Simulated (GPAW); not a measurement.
# A GW run on P (honeycomb multilayer) in GPAW, with inputs changed

What do changed inputs do to GW on P (honeycomb multilayer)?

Method: LDA and many-body steps on it, plane waves, in GPAW 26.7.0.

### Step 1. Starting point

The cell holds 4 atoms: 4 P. Its edges and angles: a = 3.220 Å, b = 3.220 Å, c = 16.800 Å, α = 90.0°, β = 90.0°, γ = 120.0°. Vacuum lies along c.

Structure file:

```
P
1.0
     3.22021    0.00000    0.00000
    -1.61010    2.78878    0.00000
     0.00000    0.00000   16.80000
P
4
Direct
  0.33333 0.66667 0.38095
  0.66667 0.33333 0.30702
  0.66667 0.33333 0.69298
  0.33333 0.66667 0.61905
```

The structure was relaxed with LDA. The runs that relaxed it are not among those shown.

### Step 2. Base

This step: GPAW 26.7.0; G0W0 on LDA, plane waves, PAW.

G0W0 replaces the xc potential by the self-energy, built once from these orbitals. Only a window of levels is corrected, while the sums run over the empty bands that the input names.

Input file run.py:

```python
import json
import numpy as np
from gpaw.mpi import world
from gpaw.response.g0w0 import G0W0

gw = G0W0('full.gpw',
    filename='gw',
    kpts=[0, 6, 8],
    bands=(8, 12),
    ecut=24,
    nbands=40,
    truncation='2D',
    integrate_gamma='sphere',
    q0_correction=True,
    frequencies={'type': 'nonlinear', 'domega0': 0.15, 'omega2': 15.0},
    eta=0.1,
    nblocksmax=True)
gw.calculate()
res = {mode: {k: v for k, v in r.items() if k != 'sigma_eskwn'}
       for mode, r in gw.all_results.items()}

if world.rank == 0:
    with open('result.json', 'w') as f:
        json.dump(res, f, default=lambda x: x.tolist())
```

On the command line:

```
$ mpirun -n 12 gpaw python run.py
```

Numbers of over 12 decimals in the logs are rounded to 6 here.

Output:

```text
Using integrator: PointIntegrator
NonLinearFrequencyDescriptor(from 0.000 to 33.493 eV, 117 points)
Nonperiodic BCs:  [False False  True]
Using integrator: PointIntegrator
NonLinearFrequencyDescriptor(from 0.000 to 33.493 eV, 117 points)
Nonperiodic BCs:  [False False  True]
Applying analytical 2D correction to W:
    Evaluating Gamma point contribution to W on a 17x17x1 grid
  ___  _ _ _
 |   || | | |
 | | || | | |
 |__ ||_____|
 |___|

BZ k-points: Symmetries present (total): 12

  [... matrices ...]
144 k-points: 12 x 12 x 1 Monkhorst-Pack grid + [1/24,1/24,0.000000]
19 k-points in the irreducible part of the Brillouin zone
       k-points in crystal coordinates                weights
   0:    -0.00000000   -0.00000000    0.00000000          1/144
   1:     0.08333333   -0.00000000    0.00000000          6/144
   2:     0.16666667   -0.08333333    0.00000000          6/144
   3:     0.16666667   -0.00000000    0.00000000          6/144
   4:     0.25000000   -0.08333333    0.00000000         12/144
   5:     0.25000000   -0.00000000    0.00000000          6/144
   6:     0.33333333   -0.16666667    0.00000000          6/144
   7:     0.33333333   -0.08333333    0.00000000         12/144
   8:     0.33333333   -0.00000000    0.00000000          6/144
   9:     0.33333333    0.33333333    0.00000000          2/144
          ...
  18:     0.50000000    0.50000000    0.00000000          3/144

Distributing spins, k-points and bands (1 x 3 x 4) over 2 processes
Number of blocks: 6

Quasi particle states:
k-points (IBZ indices): [0, 6, 8]
Band range: (8, 12)
  [... matrices ...]
Computational parameters:
Plane wave cut-off: 24 eV
Number of bands: 40
Coulomb cutoff: 2D
Broadening: 0.1 eV

fxc modes: GW
Kernel: RPA
Using full-frequency real axis integration
Summing all q:

Calculating screened Coulomb potential
2D Coulomb truncation
NonLinearFrequencyDescriptor(from 0.000 to 33.493 eV, 117 points)
Removing empty qpoint cache files...

Calculating chi0 body with:
    Ground state adapter containing:
    Number of spins: 1
    Number of kpoints: 144
    Number of irreducible kpoints: 19
    Number of completely occupied states: 10
    Number of partially occupied states: 10
    Occupied states memory: 3.28125 M / cpu

    Linear response parametrization:
    q_c: [-2.0816681711721685e-17, -2.0816681711721685e-17, 0.0]
    Number of frequency points: 117
    Planewave cutoff: 24.0
    Number of bands: 40
    Number of planewaves: 43
    Broadening (eta): 0.1
    comm.size: 12
    kncomm.size: 2
    blockcomm.size: 6

    Memory estimate of potentially large arrays:
        chi0_wGG: 0.550163 M / cpu
Integrating chi0 body.

Symmetries of q_c:
    Direct symmetries (Uq -> q): 12
    Indirect symmetries (TUq -> q): 12
In total 24 allowed symmetries.

  [... matrices ...]
19 groups of equivalent kpoints. 86.805556% reduction.

Integral kind: spectral function
Integrating chi0 head and wings.

Symmetries of q_c:
    Direct symmetries (Uq -> q): 12
    Indirect symmetries (TUq -> q): 12
In total 24 allowed symmetries.

  [... matrices ...]
19 groups of equivalent kpoints. 86.805556% reduction.

Integral kind: spectral function wings

Calculating chi0 body with:
    Ground state adapter containing:
    Number of spins: 1
    Number of kpoints: 144
    Number of irreducible kpoints: 19
    Number of completely occupied states: 10
    Number of partially occupied states: 10
[... the further q-points ...]

Results:
f:      Occupation numbers
eps:     KS-eigenvalues [eV]
vxc:     KS vxc [eV]
exx:     Exact exchange [eV]
sigma:   Self-energies [eV]
dsigma:  Self-energy derivatives
Z:       Renormalization factors
qp:      QP-energies [eV]

k-point 0 (0): (-0.000, -0.000, 0.000)                GW
band       f     eps     vxc     exx   sigma  dsigma       Z      qp
                                                                   GW
   8   1.000  -0.574 -15.504 -16.723   1.974  -0.290   0.775   0.010
   9   1.000  -0.574 -15.504 -16.723   1.974  -0.290   0.775   0.010
  10   0.000   3.441 -14.230  -8.954  -2.905  -0.338   0.747   5.213
  11   0.000   3.441 -14.230  -8.954  -2.905  -0.338   0.747   5.213

k-point 1 (6): (0.333, -0.167, 0.000)                GW
band       f     eps     vxc     exx   sigma  dsigma       Z      qp
                                                                   GW
   8   1.000  -0.946 -12.617 -14.741   2.193  -0.345   0.743  -0.895
   9   1.000  -0.326 -13.608 -15.442   2.078  -0.326   0.754  -0.142
[...]
k-point 2 (8): (0.333, -0.000, 0.000)                GW
band       f     eps     vxc     exx   sigma  dsigma       Z      qp
                                                                   GW
[...]
9   1.000  -0.646 -13.904 -15.697   2.078  -0.334   0.750  -0.432
  10   0.000   1.127 -12.418  -8.246  -2.397  -0.285   0.778   2.509
  11   0.000   1.410 -12.791  -8.493  -2.405  -0.290   0.775   2.878
```

Elapsed: 45 s, on 12 MPI ranks of Arm Neoverse V2, shared host; peak memory 3.9 GiB.

Numbers from this step:

```yaml
g0w0_gap_on_the_points_computed: 2.498 eV
least_direct_g0w0_gap_on_the_computed_points: 2.941 eV
z_at_the_valence_top: 0.7750
z_at_the_conduction_bottom: 0.7780
starting_gap_on_the_mesh: 1.454 eV
k_of_the_valence_top: 0, 0, 0
k_of_the_conduction_bottom: 0.3333, 0, 0
```

The gap on the mesh goes from 1.45 eV to 2.50 eV, a correction of +1.04 eV.

### Step 3. More bands than the file holds

run.py: that of step 2 with these lines changed.

```diff
@@ -9,4 +9,4 @@
     bands=(8, 12),
-    ecut=24,
-    nbands=40,
+    ecut=32,
+    nbands=765,
     truncation='2D',
```

On the command line:

```
$ mpirun -n 12 gpaw python run.py
```

Output:

```text

--- the script ended with ---
AssertionError: (765, 255)
```

Wall time 12 s (12 MPI ranks); peak memory 2.2 GiB.

The run stopped with an error after 12 s.

The fault put into this input: more bands than the file holds.

### Step 4. The runs together

Times are wall times on 12 MPI ranks of Arm Neoverse V2, shared host, good to a factor of about two.

```csv
run,mesh,bands,screening cutoff (eV),DFT gap (eV),gap on the mesh (eV),direct (eV),time
base,12×12×1,40,24,1.454,2.498,2.941,45 s
```

### Step 5. Summary of results

| Property | Result |
| --- | --- |
| base | 2.498 eV |
| known limits | not at the basis limit |

Bands and cutoff are finite, so the gap is not at the basis limit. The miss can reach some tenths of an eV and take either sign; the mesh is an error of its own. These stock PAW sets were not made for GW. In the G0W0 run levels were corrected at 3 k points alone, so a gap called «on the mesh» is the least over those, and an edge elsewhere would be missed. Mesh or cutoff lie under what a gap needs, so these runs test behaviour and cost; their gaps are not to be quoted.

[Paths, hosts, dates, memory and timing lines, banners, echoed tables and standing remarks are left out of the program output.]

[Logs are printed without paths, hosts, clocks, repeated set-up lines and the standing remarks that a program may print on its own settings, such as how far it seeks lower states.]

[Runs of the session that timed out or met a known fault of the program may be left out.]

[Hosts, paths, dates, database ids (printed as entryN), source tags and the programs' standing remarks are cut or masked in the printed files.]
